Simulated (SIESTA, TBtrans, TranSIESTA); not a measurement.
# Green-function transport: Ga chain with one Ti atom in line, part 2 of 4

A study of how the conductance of Ga chain with one Ti atom in line changes with the level of theory. The current runs along the third cell vector; the first and last atoms are layers of the leads.

SIESTA 5.4.2, TranSIESTA 5.4.2 and TBtrans 5.4.2; PBE, numerical atomic orbitals (DZP), PseudoDojo norm-conserving files converted to PSML; other levels are named step by step (the session's first sound run).

So far. Step 2 (The electrode): SIESTA lists orbital radii in bohr. The longest on the lead's atoms, 7.97 bohr, is 4.22 Å, so two such orbitals overlap up to 8.43 Å; the nearest atoms of layers two apart are 10.20 Å apart. The projectors of the pseudopotentials let the Hamiltonian reach a little farther than the overlap. Step 3 (Self-consistent junction, 0 V, case PBE, DZP): The open region is not held to a fixed charge; it ends 0.030 electron under neutrality, which can shift levels.

### Step 4. T(E) at 0 V, case PBE, DZP

This step: PBE, numerical atomic orbitals (DZP), PseudoDojo norm-conserving files converted to PSML; open system by non-equilibrium Green functions (TBtrans 5.4.2).

T(E) comes from the Green function of the saved Hamiltonian with both leads attached, energy by energy.

File TBT.fdf:

```
TS.Voltage 0 eV
%block TBT.k
  1 0 0 0.0
  0 1 0 0.0
  0 0 1 0.0
%endblock TBT.k
%block TBT.Contour.line
  from -2.0125 eV to 2.0125 eV
  delta 0.025 eV
  method mid-rule
%endblock TBT.Contour.line
TBT.T.Bulk true
TBT.DOS.Gf true
TBT.T.Eig 3
TBT.Elecs.Eta 0.0001 eV
TBT.DOS.A true
TBT.Current.Orb true
%include DEV.fdf
```

Run with:

```
OMP_NUM_THREADS=1 mpirun -n 2 tbtrans TBT.fdf > dzp.tbt0.out
```

The program printed:

```text
[set-up: chosen lines alone; mixer, timer, moment and ruler lines and repeats of a warning are left out throughout]
                           *  WELCOME TO TBtrans  *
reinit: Reading from file TBT.fdf
reinit: System Label: DEV
tbt: Number of transport k-points = 1
tbt: Electronic temperature (reference)             =  300.0000 K
tbt: No applied bias
tbt:           >> Electrodes <<
tbt: >> Left
tbt:   Chemical shift                               =    0.000000 eV
tbt:   Electronic temperature                       =  300.000000 K
tbt:   Electrode self-energy imaginary Eta          =  0.1000E-03 eV
tbt: >> Right
tbt:   Chemical shift                               =    0.000000 eV
tbt:   Electronic temperature                       =  300.000000 K
tbt:   Electrode self-energy imaginary Eta          =  0.1000E-03 eV
ts:              >> TBtrans contour <<
 Left principal cell is extending out with 64 elements:
    Atom 3 connects with atom 1
    Orbital 52 connects with orbital 16
    Hamiltonian value: |H(52,124)|@R=2 =  0.653E-10 eV
    Overlap          :  S(52,124)|@R=2 =   0.00
 Right principal cell is extending out with 64 elements:
    Atom 1 connects with atom 3
    Orbital 16 connects with orbital 52
    Hamiltonian value: |H(16,214)|@R=-2 =  0.653E-10 eV
    Overlap          :  S(16,214)|@R=-2 =   0.00
Region (5): [A]-device
  [ 4 -- 8 ]
  [ 1 -- 3 ]
  [ 4 -- 7 ]
  [ 9 -- 11 ]
  [ 5 -- 8 ]
Region (2): [TRI] device region
tbt: [memory] sum of electrode and sparse: 1.047 MB
tbt: Estimated file size of DEV.TBT.nc: 4.735 MB
[...]
Currents (ensure entire Fermi function window):
Left -> Right, V [V] / I [A]:  0.00000     V /  0.00000     A
Left -> Right, V [V] / P [W]:  0.00000     V /  0.00000     W
```

Elapsed: 2.3 s, on 2 MPI ranks of Arm Neoverse V2, shared host; peak memory 0.18 GiB.

Numbers from this step:

- transmission at the Fermi level: 2.342
- open channels of the lead: 2.999
- conductance: 2.329 G₀
- thermopower: -4.173 μV/K

One spin; set to 0 where a lead has no channel. Table of transmission by energy, zero at the Fermi level:

energy (eV), transmission and a bar:
```
   -2.000       0.46 #####
   -1.800       0.49 #####
   -1.600       0.58 ######
   -1.500       0.88 #########
   -1.400       0.03 
   -1.200       0.35 ####
   -1.000       0.40 ####
   -0.800       0.42 ####
   -0.600       0.43 ####
   -0.400       0.44 ####
   -0.200       1.50 ################
    0.000       2.34 ##########################
    0.200       2.46 ###########################
    0.325       2.75 ##############################
    0.400       2.43 ###########################
    0.600       2.41 ##########################
    0.800       2.33 #########################
    1.000       2.24 ########################
    1.200       2.16 ########################
    1.400       2.10 #######################
    1.600       2.06 ######################
    1.800       2.05 ######################
    2.000       2.06 ######################
```

Mulliken DOS an atom, one spin over height of the atomic layer and energy from the Fermi level.

Ten even steps from '_' (0.03 states/eV) to '@' (1.02 states/eV), each cell a mean:
```
--::--::--
==::--::==
==::==::==
==::==::==
==--==--==
==--==--==
==--==--==
--==++==--
==++**++==
++++@@++++
****++****
@@##++##@@
--::..::--
__________
__________
__________
__________
__________
__________
__________
__________
__________
```
Columns: height of the atomic layer (Å) from 8.93 to 18.8; rows upwards: energy from the Fermi level (eV) from -2 to 2.

One spin. Open channels of the lead against energy, zero at the Fermi level:

| energy (eV) | open channels of the lead |
| --- | --- |
| -2.000 | 1.000 |
| -1.900 | 1.000 |
| -1.800 | 1.000 |
| -1.700 | 1.000 |
| -1.600 | 1.000 |
| -1.500 | 1.000 |
| -1.400 | 0.999 |
| -1.300 | 1.000 |
| -1.200 | 1.000 |
| -1.100 | 1.000 |
| -1.000 | 1.000 |
| -0.900 | 1.000 |
| -0.800 | 1.000 |
| -0.700 | 1.000 |
| -0.600 | 1.000 |
| -0.500 | 1.000 |
| -0.400 | 1.000 |
| -0.300 | 1.000 |
| -0.200 | 3.00 |
| -0.100 | 3.00 |
| 0.000 | 3.00 |
| 0.100 | 3.00 |
| 0.200 | 3.00 |
| 0.300 | 3.00 |
| 0.400 | 3.00 |
| 0.500 | 3.00 |
| 0.600 | 3.00 |
| 0.700 | 3.00 |
| 0.800 | 3.00 |
| 0.900 | 3.00 |
| 1.000 | 3.00 |
| 1.100 | 3.00 |
| 1.200 | 3.00 |
| 1.300 | 3.00 |
| 1.400 | 3.00 |
| 1.500 | 3.00 |
| 1.600 | 3.00 |
| 1.700 | 3.00 |
| 1.800 | 3.00 |
| 1.900 | 3.00 |
| 2.000 | 3.00 |

The density of states, device has structure finer than the step of the table below, so its rows give means over 0.1 eV, whole bins alone (the curve runs from -2 to 2 eV). Peaks (eV: height): 0.33: 21.2.

One spin; device region. Density of states, device against energy, zero at the Fermi level; means over each step:

energy (eV), density of states, device (states/eV) and a bar:
```
     -1.9        0.4 #
     -1.8        0.4 #
     -1.7        0.4 #
     -1.6        0.4 #
     -1.5        0.3 #
     -1.4        0.1 
     -1.3        0.3 #
     -1.2        0.3 #
     -1.1        0.3 #
     -1.0        0.3 #
     -0.9        0.3 #
     -0.8        0.4 #
     -0.7        0.4 #
     -0.6        0.4 #
     -0.5        0.4 #
     -0.4        0.4 #
     -0.3        0.4 #
     -0.2        3.7 ##############
     -0.1        4.2 ################
      0.0        3.7 ##############
      0.1        3.4 #############
      0.2        3.1 ############
      0.3        7.8 ##############################
      0.4        2.9 ###########
      0.5        2.5 #########
      0.6        2.4 #########
      0.7        2.3 #########
      0.8        2.2 ########
      0.9        2.2 ########
      1.0        2.1 ########
      1.1        2.1 ########
      1.2        2.1 ########
      1.3        2.0 ########
      1.4        2.0 #######
      1.5        2.0 #######
      1.6        1.9 #######
      1.7        1.9 #######
      1.8        1.9 #######
      1.9        1.8 #######
```

Table of eigenchannel transmission by energy, zero at the Fermi level:

| energy (eV) | channel 1 | channel 2 | channel 3 |
| --- | --- | --- | --- |
| -2.000 | 0.457 | 1.1e-11 | 3.0e-12 |
| -1.900 | 0.469 | 1.1e-11 | 2.9e-12 |
| -1.800 | 0.486 | 1.1e-11 | 2.9e-12 |
| -1.700 | 0.515 | 1.1e-11 | 2.8e-12 |
| -1.600 | 0.579 | 1.1e-11 | 2.7e-12 |
| -1.500 | 0.883 | 1.1e-11 | 2.6e-12 |
| -1.400 | 0.0313 | 1.1e-11 | 2.5e-12 |
| -1.300 | 0.295 | 1.1e-11 | 2.3e-12 |
| -1.200 | 0.354 | 1.1e-11 | 2.0e-12 |
| -1.100 | 0.381 | 1.1e-11 | 1.6e-12 |
| -1.000 | 0.397 | 1.1e-11 | 1.0e-12 |
| -0.900 | 0.408 | 1.1e-11 | 1.4e-12 |
| -0.800 | 0.417 | 1.9e-11 | 1.9e-11 |
| -0.700 | 0.424 | 6.2e-10 | 6.2e-10 |
| -0.600 | 0.429 | 3.3e-9 | 3.3e-9 |
| -0.500 | 0.434 | 1.5e-9 | 1.5e-9 |
| -0.400 | 0.438 | 3.5e-9 | 3.5e-9 |
| -0.300 | 0.442 | 4.1e-8 | 4.1e-8 |
| -0.200 | 0.529 | 0.529 | 0.446 |
| -0.100 | 0.854 | 0.854 | 0.450 |
| 0.000 | 0.944 | 0.944 | 0.453 |
| 0.100 | 0.980 | 0.980 | 0.458 |
| 0.200 | 0.995 | 0.995 | 0.466 |
| 0.300 | 1.000 | 1.000 | 0.508 |
| 0.400 | 0.997 | 0.997 | 0.436 |
| 0.500 | 0.989 | 0.989 | 0.451 |
| 0.600 | 0.975 | 0.975 | 0.456 |
| 0.700 | 0.956 | 0.956 | 0.460 |
| 0.800 | 0.935 | 0.935 | 0.463 |
| 0.900 | 0.912 | 0.912 | 0.466 |
| 1.000 | 0.888 | 0.888 | 0.468 |
| 1.100 | 0.865 | 0.865 | 0.470 |
| 1.200 | 0.844 | 0.844 | 0.473 |
| 1.300 | 0.825 | 0.825 | 0.475 |
| 1.400 | 0.809 | 0.809 | 0.478 |
| 1.500 | 0.796 | 0.796 | 0.480 |
| 1.600 | 0.787 | 0.787 | 0.483 |
| 1.700 | 0.781 | 0.781 | 0.486 |
| 1.800 | 0.779 | 0.779 | 0.488 |
| 1.900 | 0.780 | 0.780 | 0.491 |
| 2.000 | 0.784 | 0.784 | 0.495 |

The conductance is 2.33 G0. The largest eigenchannels at the Fermi level pass 0.94, 0.94 and 0.45. By hand: With G0 = 2e²/h = 77.48 µS, G = 2.33 × 77.48 µS = 180 µS, a resistance of 5.54 kΩ. Mott's formula S = −(π²k²T/3e) d ln T/dE has the factor 7.33 µV/K × eV at 300 K; T(−0.05 eV) = 2.272 and T(+0.05 eV) = 2.387 give a slope of 0.490 per eV and S ≈ -3.59 µV/K, against -4.17 from the full integral. The shot noise follows from the channels: F = ΣT(1 − T)/ΣT = 0.353 / 2.34 = 0.15.

### Step 5. The junction at zero bias, case energy shift 0.02 Ry

This step: PBE, numerical atomic orbitals (DZP), PseudoDojo norm-conserving files converted to PSML; open system by non-equilibrium Green functions (TranSIESTA 5.4.2).

Changed here: energy shift 0.02 Ry. The energy shift sets how far the orbitals reach: a smaller one gives longer tails, which matter for tunnelling. The electrode was run again at this level first.

File DEV.fdf:

```
SystemLabel DEV
NumberOfAtoms 11
NumberOfSpecies 2
%block ChemicalSpeciesLabel
  1 31 Ga
  2 22 Ti
%endblock ChemicalSpeciesLabel
LatticeConstant 1.0 Ang
%block LatticeVectors
  9.000000 0.000000 0.000000
  0.000000 9.000000 0.000000
  0.000000 0.000000 27.751400
%endblock LatticeVectors
AtomicCoordinatesFormat Ang
%block AtomicCoordinatesAndAtomicSpecies
  4.500000 4.500000 1.275000 1
  4.500000 4.500000 3.825000 1
  4.500000 4.500000 6.375000 1
  4.500000 4.500000 8.925000 1
  4.500000 4.500000 11.475000 1
  4.500000 4.500000 13.875700 2
  4.500000 4.500000 16.276400 1
  4.500000 4.500000 18.826400 1
  4.500000 4.500000 21.376400 1
  4.500000 4.500000 23.926400 1
  4.500000 4.500000 26.476400 1
%endblock AtomicCoordinatesAndAtomicSpecies
XC.Functional GGA
XC.Authors PBE
PAO.BasisSize DZP
PAO.EnergyShift 0.02 Ry
PAO.SplitNorm 0.15
Mesh.Cutoff 300 Ry
ElectronicTemperature 300 K
Spin non-polarized
MaxSCFIterations 200
SCF.MustConverge true
SCF.DM.Tolerance 0.002
SCF.H.Tolerance 0.03 eV
TS.SCF.DM.Tolerance 0.0001
TS.SCF.H.Tolerance 2.205e-04 Ry
SCF.Mixer.Method Pulay
SCF.Mixer.Weight 0.1
SCF.Mixer.History 10
WriteMullikenPop 1
%block kgrid.MonkhorstPack
  1 0 0 0.0
  0 1 0 0.0
  0 0 6 0.0
%endblock kgrid.MonkhorstPack
%block TS.Elecs
  Left
  Right
%endblock TS.Elecs
%block TS.Elec.Left
  HS ELEC.TSHS
  DM-init bulk
  chemical-potential Left
  semi-inf-direction -A3
  electrode-position 1
  bulk true
  Eta 0.0001 eV
  Out-of-core true
  tbt.Out-of-core false
%endblock TS.Elec.Left
%block TS.Elec.Right
  HS ELEC.TSHS
  DM-init bulk
  chemical-potential Right
  semi-inf-direction +A3
  electrode-position end -1
  bulk true
  Eta 0.0001 eV
  Out-of-core true
  tbt.Out-of-core false
%endblock TS.Elec.Right
%block TS.ChemPots
  Left
  Right
%endblock TS.ChemPots
%block TS.ChemPot.Left
  mu V/2
  contour.eq
    begin
      C-Left
      T-Left
    end
%endblock TS.ChemPot.Left
%block TS.Contour.C-Left
  part circle
  from -80.0 eV + V/2 to -10 kT + V/2
  points 40
  method g-legendre
%endblock TS.Contour.C-Left
%block TS.Contour.T-Left
  part tail
  from prev to inf
  points 10
  method g-fermi
%endblock TS.Contour.T-Left
%block TS.ChemPot.Right
  mu -V/2
  contour.eq
    begin
      C-Right
      T-Right
    end
%endblock TS.ChemPot.Right
%block TS.Contour.C-Right
  part circle
  from -80.0 eV - V/2 to -10 kT - V/2
  points 40
  method g-legendre
%endblock TS.Contour.C-Right
%block TS.Contour.T-Right
  part tail
  from prev to inf
  points 10
  method g-fermi
%endblock TS.Contour.T-Right
TS.Elecs.Neglect.Principal true
TS.Contours.Eq.Pole 2.5 eV
%block TS.Contours.nEq
  neq
%endblock TS.Contours.nEq
%block TS.Contour.nEq.neq
  part line
  from -|V|/2 - 5 kT to |V|/2 + 5 kT
  delta 0.02 eV
  method mid-rule
%endblock TS.Contour.nEq.neq
SaveElectrostaticPotential true
DM.UseSaveDM true
SolutionMethod transiesta
TS.Voltage 0 eV
TS.SCF.dQ.Converge false
TS.Contours.nEq.Eta 0.005 eV
```

Run with:

```
OMP_NUM_THREADS=1 mpirun -n 2 siesta DEV.fdf > short.scf0.out
```

The program printed:

```text
[...]
initatomlists: Number of atoms, orbitals, and projectors:     11   199   198
siesta: k-grid: Number of k-points = 4
ts: Voltage                                         =    0.0000 Volts
Attempting to read DM, EDM from TSDE file... Failed...
Attempting to read DM from file... Failed...
InitMesh: MESH = 96 x 96 x 300 = 2764800
[...]
iscf     Eharris(eV)        E_KS(eV)     FreeEng(eV)     dDmax    Ef(eV) dHmax(eV)
[...]
ts-scf:   13   -26415.746744   -26415.738708   -26415.738708  0.001068 -3.393229  0.013541
[...]
ts-q:    63.063    38.111     0.896    38.111     0.896 -0.334E-01
ts-scf:   16   -26415.740878   -26415.740798   -26415.740798  0.000012 -3.393229  0.000245
[...]
SCF Convergence by DM+H criterion
max |DM_out - DM_in|         :     0.0000118267
max |H_out - H_in|      (eV) :     0.0002445379
     Q(TS) - Q(dev)          :    -0.0334469282
SCF cycle converged after 16 iterations
Total charge                  [Q]  :    141.96655
Excess charge                [dQ]  : -3.34469E-02
siesta:         Total =  -22380.931221
siesta:         Fermi =      -3.393229
dhscf: Vacuum level (max, mean) =    0.018280   -0.147051 eV
Job completed
```

Wall time 46 s (2 MPI ranks); peak memory 0.78 GiB.

The open region is not held to a fixed charge; it ends 0.033 electron under neutrality, which can shift levels.

### Step 6. Transmission at zero bias, case energy shift 0.02 Ry

This step: PBE, numerical atomic orbitals (DZP), PseudoDojo norm-conserving files converted to PSML; open system by non-equilibrium Green functions (TBtrans 5.4.2).

TBT.fdf is that of step 4.

Run with:

```
OMP_NUM_THREADS=1 mpirun -n 2 tbtrans TBT.fdf > short.tbt0.out
```

The program printed:

```text
[set-up: chosen lines alone; mixer, timer, moment and ruler lines and repeats of a warning are left out throughout]
                           *  WELCOME TO TBtrans  *
reinit: Reading from file TBT.fdf
reinit: System Label: DEV
tbt: Number of transport k-points = 1
tbt: Electronic temperature (reference)             =  300.0000 K
tbt: No applied bias
tbt:           >> Electrodes <<
tbt: >> Left
tbt:   Chemical shift                               =    0.000000 eV
tbt:   Electronic temperature                       =  300.000000 K
[...]
tbt:   Chemical shift                               =    0.000000 eV
tbt:   Electronic temperature                       =  300.000000 K
tbt:   Electrode self-energy imaginary Eta          =  0.1000E-03 eV
ts:              >> TBtrans contour <<
 Left principal cell is perfect!
 Right principal cell is perfect!
Region (5): [A]-device
  [ 4 -- 8 ]
  [ 1 -- 3 ]
  [ 4 -- 5 ]
  [ 9 -- 11 ]
  [ 7 -- 8 ]
Region (3): [TRI] device region
tbt: [memory] sum of electrode and sparse: 795.457 kB
tbt: Estimated file size of DEV.TBT.nc: 4.174 MB
[...]
Currents (ensure entire Fermi function window):
Left -> Right, V [V] / I [A]:  0.00000     V /  0.00000     A
Left -> Right, V [V] / P [W]:  0.00000     V /  0.00000     W
```

It took 2.2 s on 2 MPI ranks; peak memory 0.19 GiB.

One spin; set to 0 where a lead has no channel. Table of transmission by energy, zero at the Fermi level:

energy (eV), transmission and a bar:
```
   -2.000       0.50 ######
   -1.800       0.55 #######
   -1.600       0.72 ########
   -1.525       0.96 ###########
   -1.400       0.00 
   -1.200       0.29 ###
   -1.000       0.36 ####
   -0.800       0.40 #####
   -0.600       0.41 #####
   -0.400       0.43 #####
   -0.200       1.54 ##################
    0.000       2.33 ###########################
    0.200       2.45 #############################
    0.300       2.54 ##############################
    0.400       2.43 #############################
    0.475       2.43 #############################
    0.600       2.42 #############################
    0.800       2.36 ############################
    1.000       2.28 ###########################
    1.200       2.19 ##########################
    1.400       2.13 #########################
    1.600       2.09 #########################
    1.800       2.07 #########################
    2.000       2.09 #########################
```

The conductance is 2.31 G0, 0.61 % under that of the case PBE, DZP. The largest eigenchannels at the Fermi level pass 0.94, 0.94 and 0.45.

### Step 7. Self-consistent junction, 0 V, case functional LDA

This step: LDA, numerical atomic orbitals (DZP), PseudoDojo norm-conserving files converted to PSML; open system by non-equilibrium Green functions (TranSIESTA 5.4.2).

Changed here: functional LDA. The functional moves the levels of the channel against the Fermi level. The electrode was run again at this level first.

DEV.fdf, as its differences from that of step 5:

```diff
@@ -27,6 +27,6 @@
 %endblock AtomicCoordinatesAndAtomicSpecies
-XC.Functional GGA
-XC.Authors PBE
+XC.Functional LDA
+XC.Authors PW92
 PAO.BasisSize DZP
-PAO.EnergyShift 0.02 Ry
+PAO.EnergyShift 0.01 Ry
 PAO.SplitNorm 0.15
```

Run with:

```
OMP_NUM_THREADS=1 mpirun -n 2 siesta DEV.fdf > lda.scf0.out
```

The program printed:

```text
[...]
initatomlists: Number of atoms, orbitals, and projectors:     11   199   198
siesta: k-grid: Number of k-points = 4
ts: Voltage                                         =    0.0000 Volts
Attempting to read DM, EDM from TSDE file... Failed...
Attempting to read DM from file... Failed...
InitMesh: MESH = 96 x 96 x 300 = 2764800
[...]
iscf     Eharris(eV)        E_KS(eV)     FreeEng(eV)     dDmax    Ef(eV) dHmax(eV)
[...]
ts-scf:   13   -26369.129433   -26369.162524   -26369.162524  0.003446 -3.920158  0.107669
[...]
ts-q:    63.117    38.180     0.837    38.180     0.837 -0.293E-01
ts-scf:   16   -26369.143984   -26369.143473   -26369.143473  0.000078 -3.920158  0.000156
[...]
SCF Convergence by DM+H criterion
max |DM_out - DM_in|         :     0.0000779359
max |H_out - H_in|      (eV) :     0.0001557449
     Q(TS) - Q(dev)          :    -0.0293022980
SCF cycle converged after 16 iterations
Total charge                  [Q]  :    141.97070
Excess charge                [dQ]  : -2.93023E-02
siesta:         Total =  -22359.675478
siesta:         Fermi =      -3.920158
dhscf: Vacuum level (max, mean) =   -0.013863   -0.173162 eV
Job completed
```

Run time: 40 s. Hardware: 2 MPI ranks; peak memory 0.78 GiB.

The open region is not held to a fixed charge; it ends 0.029 electron under neutrality, which is small.

### Step 8. Transmission at zero bias, case functional LDA

This step: LDA, numerical atomic orbitals (DZP), PseudoDojo norm-conserving files converted to PSML; open system by non-equilibrium Green functions (TBtrans 5.4.2).

TBT.fdf is that of step 6.

Run with:

```
OMP_NUM_THREADS=1 mpirun -n 2 tbtrans TBT.fdf > lda.tbt0.out
```

The program printed:

```text
[set-up: chosen lines alone; mixer, timer, moment and ruler lines and repeats of a warning are left out throughout]
                           *  WELCOME TO TBtrans  *
reinit: Reading from file TBT.fdf
reinit: System Label: DEV
tbt: Number of transport k-points = 1
tbt: Electronic temperature (reference)             =  300.0000 K
tbt: No applied bias
tbt:           >> Electrodes <<
tbt: >> Left
tbt:   Chemical shift                               =    0.000000 eV
tbt:   Electronic temperature                       =  300.000000 K
[...]
Overlap          :  S(52,124)|@R=2 =   0.00
 Right principal cell is extending out with 64 elements:
    Atom 1 connects with atom 3
    Orbital 16 connects with orbital 52
    Hamiltonian value: |H(16,214)|@R=-2 =  0.902E-13 eV
    Overlap          :  S(16,214)|@R=-2 =   0.00
Region (5): [A]-device
  [ 4 -- 8 ]
  [ 1 -- 3 ]
  [ 4 -- 7 ]
  [ 9 -- 11 ]
  [ 5 -- 8 ]
Region (2): [TRI] device region
tbt: [memory] sum of electrode and sparse: 1.047 MB
tbt: Estimated file size of DEV.TBT.nc: 4.735 MB
[...]
Currents (ensure entire Fermi function window):
Left -> Right, V [V] / I [A]:  0.00000     V /  0.00000     A
Left -> Right, V [V] / P [W]:  0.00000     V /  0.00000     W
```

The job ended after 2.3 s (2 MPI ranks; peak memory 0.19 GiB).

One spin; set to 0 where a lead has no channel. Transmission against energy, zero at the Fermi level:

| energy (eV) | transmission |
| --- | --- |
| -2.000 | 0.409 |
| -1.900 | 0.408 |
| -1.800 | 0.403 |
| -1.700 | 0.392 |
| -1.600 | 0.352 |
| -1.500 | 0 |
| -1.475 | 0.986 |
| -1.400 | 0.557 |
| -1.300 | 0.504 |
| -1.200 | 0.489 |
| -1.100 | 0.483 |
| -1.000 | 0.481 |
| -0.900 | 0.480 |
| -0.800 | 0.480 |
| -0.700 | 0.481 |
| -0.600 | 0.482 |
| -0.500 | 0.484 |
| -0.400 | 0.485 |
| -0.300 | 0.486 |
| -0.200 | 1.43 |
| -0.100 | 2.19 |
| 0.000 | 2.38 |
| 0.100 | 2.47 |
| 0.150 | 2.55 |
| 0.200 | 2.46 |
| 0.300 | 2.49 |
| 0.400 | 2.48 |
| 0.500 | 2.47 |
| 0.600 | 2.44 |
| 0.700 | 2.40 |
| 0.800 | 2.36 |
| 0.900 | 2.31 |
| 1.000 | 2.27 |
| 1.100 | 2.22 |
| 1.200 | 2.17 |
| 1.300 | 2.13 |
| 1.400 | 2.10 |
| 1.500 | 2.07 |
| 1.600 | 2.05 |
| 1.700 | 2.04 |
| 1.800 | 2.03 |
| 1.900 | 2.04 |
| 2.000 | 2.04 |

The conductance is 2.37 G0, 1.8 % over that of the case PBE, DZP. The largest eigenchannels at the Fermi level pass 0.94, 0.94 and 0.49.

[end of part 2 of 4]

[Logs are printed without paths, hosts, clocks, repeated set-up lines and the standing remarks that a program may print on its own settings, such as how far it seeks lower states.]

[Hosts, paths, dates, database ids (printed as entryN), source tags and the programs' standing remarks are cut or masked in the printed files.]

[The hand estimate by Mott's formula is printed only where it lies within 25 % of the full integral.]
